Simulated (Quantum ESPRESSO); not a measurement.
# Carriers in SnI2 (invented, fluorite type), part 2 of 6

Aim: where do the bands of SnI2 (invented, fluorite type) have their extrema, how heavy are electrons and holes, and what Seebeck coefficient follows?

Quantum ESPRESSO 7.5; DFT PBEsol, scalar-relativistic, plane waves, PseudoDojo norm-conserving pseudopotentials.

So far, gap on the ground-state mesh (eV): step 2 (a first look on a coarse mesh) 1.26.

**3. Relaxing the structure**

Band edges move by tens of meV for each per cent of volume, so cell and ions are relaxed before anything is read from the bands.

relax.in

```
&CONTROL
  calculation   = 'vc-relax'
  prefix        = 'x'
  outdir        = './tmp'
  pseudo_dir    = './pseudo'
  tprnfor       = .true.
  tstress       = .true.
  forc_conv_thr = 2.0d-05
  etot_conv_thr = 1.0d-07
  nstep         = 40
/
&SYSTEM
  ibrav       = 0
  nat         = 3
  ntyp        = 2
  ecutwfc     = 72.0
  occupations = 'fixed'
  nbnd        = 16
/
&ELECTRONS
  conv_thr         = 1.0d-11
  mixing_beta      = 0.7
  electron_maxstep = 100
/
&IONS
/
&CELL
  press_conv_thr = 0.1
/
ATOMIC_SPECIES
 Sn    118.7100  Sn.upf
 I     126.9045  I.upf
CELL_PARAMETERS angstrom
     0.000000000    3.782800000    3.782800000
     3.782800000    0.000000000    3.782800000
     3.782800000    3.782800000    0.000000000
ATOMIC_POSITIONS crystal
 Sn     0.000000000   0.000000000   0.000000000
 I      0.250000000   0.250000000   0.250000000
 I      0.750000000   0.750000000   0.750000000
K_POINTS automatic
 6 6 6 0 0 0
```

Launch:

```
$ OMP_NUM_THREADS=1 mpirun -n 4 pw.x -nk 4 -in relax.in > relax.out
```

Output:

```text
[banner, memory and clock lines left out]
Program PWSCF v.7.5

     Message from routine setup:
     using ibrav=0 with symmetry is DISCOURAGED, use correct ibrav instead

     G-vector sticks info

     bravais-lattice index     =            0
     lattice parameter (alat)  =      10.1094  a.u.
     unit-cell volume          =     730.5782 (a.u.)^3
     number of atoms/cell      =            3
     number of atomic types    =            2
     number of electrons       =        28.00
     number of Kohn-Sham states=           16
     kinetic-energy cutoff     =      72.0000  Ry
     charge density cutoff     =     288.0000  Ry
     scf convergence threshold =      1.0E-11
     mixing beta               =       0.7000
     number of iterations used =            8  plain     mixing
     energy convergence thresh.=      1.0E-07
     force convergence thresh. =      2.0E-05
     press convergence thresh. =      1.0E-01
     Exchange-correlation= PBESOL
                           (   1   4  10   8   0   0   0)
     nstep                     =           40

     celldm(1)=  10.109443  celldm(2)=   0.000000  celldm(3)=   0.000000
     celldm(4)=   0.000000  celldm(5)=   0.000000  celldm(6)=   0.000000

     crystal axes: (cart. coord. in units of alat)
               a(1) = (   0.000000   0.707107   0.707107 )
               a(2) = (   0.707107   0.000000   0.707107 )
               a(3) = (   0.707107   0.707107   0.000000 )

     reciprocal axes: (cart. coord. in units 2 pi/alat)
               b(1) = ( -0.707107  0.707107  0.707107 )
               b(2) = (  0.707107 -0.707107  0.707107 )
               b(3) = (  0.707107  0.707107 -0.707107 )

     PseudoPot. # 1 for Sn read from file:
     ./pseudo/Sn.upf
     Pseudo is Norm-conserving + core correction, Zval = 14.0
     Using radial grid of 1628 points,  6 beta functions with:
                l(1) =   0
                l(2) =   0
                l(3) =   1
                l(4) =   1
                l(5) =   2
                l(6) =   2

     PseudoPot. # 2 for I  read from file:
     ./pseudo/I.upf
     Pseudo is Norm-conserving + core correction, Zval =  7.0
     Using radial grid of 1182 points,  6 beta functions with:
                l(1) =   0
                l(2) =   0
                l(3) =   1
                l(4) =   1
                l(5) =   2
                l(6) =   2

     atomic species   valence    mass     pseudopotential
     Sn               14.00   118.71000     Sn( 1.00)
     I                 7.00   126.90450     I ( 1.00)

     48 Sym. Ops., with inversion, found

   Cartesian axes

     site n.     atom                  positions (alat units)
         1        Sn     tau(   1) = (   0.0000000   0.0000000   0.0000000  )
         2        I      tau(   2) = (   0.3535534   0.3535534   0.3535534  )
         3        I      tau(   3) = (   1.0606602   1.0606602   1.0606602  )

     number of k points=    16
                       cart. coord. in units 2pi/alat
        k(    1) = (   0.0000000   0.0000000   0.0000000), wk =   0.0092593
        k(    2) = (   0.1178511   0.1178511  -0.1178511), wk =   0.0740741
        k(    3) = (   0.2357023   0.2357023  -0.2357023), wk =   0.0740741
        k(    4) = (  -0.3535534  -0.3535534   0.3535534), wk =   0.0370370
        k(    5) = (   0.2357023   0.0000000  -0.0000000), wk =   0.0555556
        k(    6) = (   0.3535534   0.1178511  -0.1178511), wk =   0.2222222
        k(    7) = (  -0.2357023  -0.4714045   0.4714045), wk =   0.2222222
        k(    8) = (  -0.1178511  -0.3535534   0.3535534), wk =   0.2222222
        k(    9) = (   0.0000000  -0.2357023   0.2357023), wk =   0.1111111
        k(   10) = (   0.4714045   0.0000000  -0.0000000), wk =   0.0555556
        k(   11) = (  -0.1178511  -0.5892557   0.5892557), wk =   0.2222222
        k(   12) = (  -0.0000000  -0.4714045   0.4714045), wk =   0.1111111
        k(   13) = (  -0.7071068   0.0000000   0.0000000), wk =   0.0277778
        k(   14) = (  -0.2357023  -0.4714045   0.7071068), wk =   0.2222222
        k(   15) = (  -0.1178511  -0.3535534   0.5892557), wk =   0.2222222
        k(   16) = (  -0.7071068   0.2357023   0.0000000), wk =   0.1111111

     Dense  grid:    60375 G-vectors     FFT dimensions: (  60,  60,  60)

     Initial potential from superposition of free atoms

     starting charge      27.9985, renormalised to      28.0000
     Starting wfcs are   17 randomized atomic wfcs

     per-process dynamical memory:    55.8 Mb

     Self-consistent Calculation

     iteration #  1     ecut=    72.00 Ry     beta= 0.70
     Davidson diagonalization with overlap
     ethr =  1.00E-02,  avg # of iterations =  2.0

     Threshold (ethr) on eigenvalues was too large:
     Diagonalizing with lowered threshold

     Davidson diagonalization with overlap
     ethr =  1.69E-04,  avg # of iterations =  3.7

     total energy              =    -209.12993027 Ry
     estimated scf accuracy    <       0.04280939 Ry

     iteration #  2     ecut=    72.00 Ry     beta= 0.70
     Davidson diagonalization with overlap
     ethr =  1.53E-04,  avg # of iterations =  2.9

     total energy              =    -209.14261622 Ry
     estimated scf accuracy    <       0.01792321 Ry

     iteration #  3     ecut=    72.00 Ry     beta= 0.70
     Davidson diagonalization with overlap
     ethr =  6.40E-05,  avg # of iterations =  2.2

     total energy              =    -209.14618778 Ry
     estimated scf accuracy    <       0.00017218 Ry

     iteration #  4     ecut=    72.00 Ry     beta= 0.70
     Davidson diagonalization with overlap
     ethr =  6.15E-07,  avg # of iterations =  6.0

     total energy              =    -209.14625880 Ry
     estimated scf accuracy    <       0.00006260 Ry

     iteration #  5     ecut=    72.00 Ry     beta= 0.70
     Davidson diagonalization with overlap
     ethr =  2.24E-07,  avg # of iterations =  1.7

     total energy              =    -209.14625216 Ry
     estimated scf accuracy    <       0.00001675 Ry

     iteration #  6     ecut=    72.00 Ry     beta= 0.70
     Davidson diagonalization with overlap
     ethr =  5.98E-08,  avg # of iterations =  2.7

     total energy              =    -209.14625770 Ry
     estimated scf accuracy    <       0.00000078 Ry

     iteration #  7     ecut=    72.00 Ry     beta= 0.70
     Davidson diagonalization with overlap
     ethr =  2.80E-09,  avg # of iterations =  2.1

     total energy              =    -209.14625759 Ry
     estimated scf accuracy    <       0.00000028 Ry

     iteration #  8     ecut=    72.00 Ry     beta= 0.70
     Davidson diagonalization with overlap
[...]
crystal axes: (cart. coord. in units of alat)
               a(1) = (  -0.000000   0.718746   0.718746 )
               a(2) = (   0.718746  -0.000000   0.718746 )
               a(3) = (   0.718746   0.718746  -0.000000 )

     reciprocal axes: (cart. coord. in units 2 pi/alat)
               b(1) = ( -0.695656  0.695656  0.695656 )
               b(2) = (  0.695656 -0.695656  0.695656 )
               b(3) = (  0.695656  0.695656 -0.695656 )

     PseudoPot. # 1 for Sn read from file:
     ./pseudo/Sn.upf
     Pseudo is Norm-conserving + core correction, Zval = 14.0
     Using radial grid of 1628 points,  6 beta functions with:
                l(1) =   0
                l(2) =   0
                l(3) =   1
                l(4) =   1
                l(5) =   2
                l(6) =   2

     PseudoPot. # 2 for I  read from file:
     ./pseudo/I.upf
     Pseudo is Norm-conserving + core correction, Zval =  7.0
     Using radial grid of 1182 points,  6 beta functions with:
                l(1) =   0
                l(2) =   0
                l(3) =   1
                l(4) =   1
                l(5) =   2
                l(6) =   2

     atomic species   valence    mass     pseudopotential
     Sn               14.00   118.71000     Sn( 1.00)
     I                 7.00   126.90450     I ( 1.00)

     48 Sym. Ops., with inversion, found

   Cartesian axes

     site n.     atom                  positions (alat units)
         1        Sn     tau(   1) = (   0.0000000  -0.0000000   0.0000000  )
         2        I      tau(   2) = (   0.3593729   0.3593729   0.3593729  )
         3        I      tau(   3) = (   1.0781187   1.0781187   1.0781187  )

     number of k points=    16
                       cart. coord. in units 2pi/alat
[...]
k(    9) = (  -0.0000000  -0.2318854   0.2318854), wk =   0.1111111
        k(   10) = (   0.4637708  -0.0000000   0.0000000), wk =   0.0555556
        k(   11) = (  -0.1159427  -0.5797135   0.5797135), wk =   0.2222222
        k(   12) = (  -0.0000000  -0.4637708   0.4637708), wk =   0.1111111
        k(   13) = (  -0.6956562   0.0000000   0.0000000), wk =   0.0277778
        k(   14) = (  -0.2318854  -0.4637708   0.6956562), wk =   0.2222222
        k(   15) = (  -0.1159427  -0.3478281   0.5797135), wk =   0.2222222
        k(   16) = (  -0.6956562   0.2318854  -0.0000000), wk =   0.1111111

     Dense  grid:    63375 G-vectors     FFT dimensions: (  60,  60,  60)

     Initial potential from superposition of free atoms

     starting charge      27.9985, renormalised to      28.0000
     Starting wfcs are   17 randomized atomic wfcs

     per-process dynamical memory:    56.7 Mb

     Self-consistent Calculation

[...]
total energy              =    -209.14837180 Ry
[...]
iteration #  7     ecut=    72.00 Ry     beta= 0.70
     Davidson diagonalization with overlap
     ethr =  1.92E-08,  avg # of iterations =  1.9

     total energy              =    -209.14837210 Ry
     estimated scf accuracy    <       0.00000048 Ry

     iteration #  8     ecut=    72.00 Ry     beta= 0.70
     Davidson diagonalization with overlap
     ethr =  1.70E-09,  avg # of iterations =  3.6

     total energy              =    -209.14837224 Ry
     estimated scf accuracy    <          5.2E-10 Ry

     iteration #  9     ecut=    72.00 Ry     beta= 0.70
     Davidson diagonalization with overlap
     ethr =  1.85E-12,  avg # of iterations =  5.4

     total energy              =    -209.14837224 Ry
     estimated scf accuracy    <          5.1E-09 Ry

     iteration # 10     ecut=    72.00 Ry     beta= 0.70
     Davidson diagonalization with overlap
     ethr =  1.85E-12,  avg # of iterations =  3.6

     total energy              =    -209.14837224 Ry
     estimated scf accuracy    <          1.3E-10 Ry

     iteration # 11     ecut=    72.00 Ry     beta= 0.70
     Davidson diagonalization with overlap
     ethr =  4.57E-13,  avg # of iterations =  3.1

     total energy              =    -209.14837224 Ry
     estimated scf accuracy    <          2.6E-11 Ry

     iteration # 12     ecut=    72.00 Ry     beta= 0.70
     Davidson diagonalization with overlap
     ethr =  1.00E-13,  avg # of iterations =  1.8

     total energy              =    -209.14837224 Ry
     estimated scf accuracy    <          4.6E-12 Ry

     iteration # 13     ecut=    72.00 Ry     beta= 0.70
     Davidson diagonalization with overlap
     ethr =  1.00E-13,  avg # of iterations =  2.1

     total energy              =    -209.14837224 Ry
     estimated scf accuracy    <          9.9E-13 Ry

     iteration # 14     ecut=    72.00 Ry     beta= 0.70
     Davidson diagonalization with overlap
     ethr =  1.00E-13,  avg # of iterations =  1.0

     End of self-consistent calculation

          k = 0.0000 0.0000 0.0000 (  7823 PWs)   bands (ev):

[...]
k = 0.1159 0.1159-0.1159 (  7895 PWs)   bands (ev):

[...]
k = 0.2319 0.2319-0.2319 (  7918 PWs)   bands (ev):

[...]
k =-0.3478-0.3478 0.3478 (  7954 PWs)   bands (ev):

[...]
k = 0.2319-0.0000 0.0000 (  7911 PWs)   bands (ev):

[...]
k = 0.3478 0.1159-0.1159 (  7927 PWs)   bands (ev):

[...]
k =-0.2319-0.4638 0.4638 (  7917 PWs)   bands (ev):

[...]
k =-0.1159-0.3478 0.3478 (  7891 PWs)   bands (ev):

[...]
k =-0.0000-0.2319 0.2319 (  7896 PWs)   bands (ev):

[...]
k = 0.4638-0.0000 0.0000 (  7920 PWs)   bands (ev):

[...]
k =-0.1159-0.5797 0.5797 (  7933 PWs)   bands (ev):

[...]
k =-0.0000-0.4638 0.4638 (  7904 PWs)   bands (ev):

[...]
k =-0.6957 0.0000 0.0000 (  7912 PWs)   bands (ev):

   -16.3972 -16.3959 -16.3952 -16.3931 -16.3931  -7.3250  -6.8360  -2.2089
     1.0174   1.0174   3.1147   4.4127   4.4127   4.8002   6.5066   8.5540

          k =-0.2319-0.4638 0.6957 (  7924 PWs)   bands (ev):

   -16.3958 -16.3957 -16.3954 -16.3941 -16.3935  -7.3889  -6.8765  -1.8280
     1.1591   1.7868   2.6656   3.7601   3.8966   4.3240   7.1087   7.7845

          k =-0.1159-0.3478 0.5797 (  7930 PWs)   bands (ev):

   -16.3958 -16.3955 -16.3952 -16.3948 -16.3933  -7.1204  -7.1099  -2.0468
     0.9993   2.1802   2.2541   3.8070   4.1900   4.3223   7.7148   7.9296

          k =-0.6957 0.2319-0.0000 (  7938 PWs)   bands (ev):

   -16.3962 -16.3958 -16.3953 -16.3942 -16.3931  -7.2142  -6.9710  -2.1916
     0.8446   1.6128   3.1240   3.4785   4.4979   4.7013   7.4486   7.8534

     highest occupied, lowest unoccupied level (ev):     4.8002    6.1484

!    total energy              =    -209.14837224 Ry
     estimated scf accuracy    <          1.8E-15 Ry

     The total energy is the sum of the following terms:
     one-electron contribution =     -81.99183334 Ry
     hartree contribution      =      53.94918683 Ry
     xc contribution           =     -59.36935661 Ry
     ewald contribution        =    -121.73636913 Ry

     convergence has been achieved in  14 iterations

     Forces acting on atoms (cartesian axes, Ry/au):

     atom    1 type  1   force =    -0.00000000    0.00000000   -0.00000000
     atom    2 type  2   force =     0.00000000   -0.00000000    0.00000000
     atom    3 type  2   force =     0.00000000    0.00000000    0.00000000

     Total force =     0.000000     Total SCF correction =     0.000000

     Computing stress (Cartesian axis) and pressure

          total   stress  (Ry/bohr**3)                   (kbar)     P=        0.26
   0.00000174  -0.00000000   0.00000000            0.26       -0.00        0.00
  -0.00000000   0.00000174  -0.00000000           -0.00        0.26       -0.00
   0.00000000   0.00000000   0.00000174            0.00        0.00        0.26

     XML data file, charge density, pseudopotentials, collected wavefunctions
```

Wall time 89 s (4 MPI ranks of Arm Neoverse V1, shared host); peak memory 0.13 GiB; 5.9 min of CPU time.

The steps of the relaxation:

```
step  energy less that of the first step (eV)  largest force (eV/Å)  volume (Å³)
   1                                   0.0000                0.0000       108.26
   2                                  -0.0093                0.0000       109.22
   3                                  -0.0174                0.0000       110.28
   4                                  -0.0252                0.0000       111.88
   5                                  -0.0282                0.0000       113.61
   6                                  -0.0282                0.0000       113.69
   7                                  -0.0282                0.0000       113.69
   8                                  -0.0288                0.0000       113.69
```

```
conventional cell, symmetrised  before  after  change
                         a (Å)   7.566  7.690  +1.6 %
                         b (Å)   7.566  7.690  +1.6 %
                         c (Å)   7.566  7.690  +1.6 %
              volume (Å³/atom)   36.09  37.90  +5.0 %
```

The relaxed structure:

```cif
data_structure
_symmetry_space_group_name_H-M 'P 1'
_symmetry_Int_Tables_number 1
_cell_length_a 5.4377
_cell_length_b 5.4377
_cell_length_c 5.4377
_cell_angle_alpha 60.000
_cell_angle_beta 60.000
_cell_angle_gamma 60.000
_cell_volume 113.69
loop_
_atom_site_label
_atom_site_type_symbol
_atom_site_fract_x
_atom_site_fract_y
_atom_site_fract_z
_atom_site_occupancy
Sn1 Sn 0.00000 0.00000 0.00000 1
I2 I 0.25000 0.25000 0.25000 1
I3 I 0.75000 0.75000 0.75000 1
```

Numbers from this step:

```
free energy                  : -2845.6086 eV
energy per atom              : -948.5362 eV
volume per atom              : 37.90 Å³
pressure                     : 0.02600 GPa
gap on the ground-state mesh : 1.348 eV
```

The cell grew by 5.0 % in volume.

[end of part 2 of 6]

[Launcher and loader lines and one remark on files are left out of these logs.]

[Logs are printed without paths, hosts, clocks, repeated set-up lines and the standing remarks that a program may print on its own settings, such as how far it seeks lower states.]

[Hosts, paths, dates, database ids (printed as entryN), source tags and the programs' standing remarks are cut or masked in the printed files.]
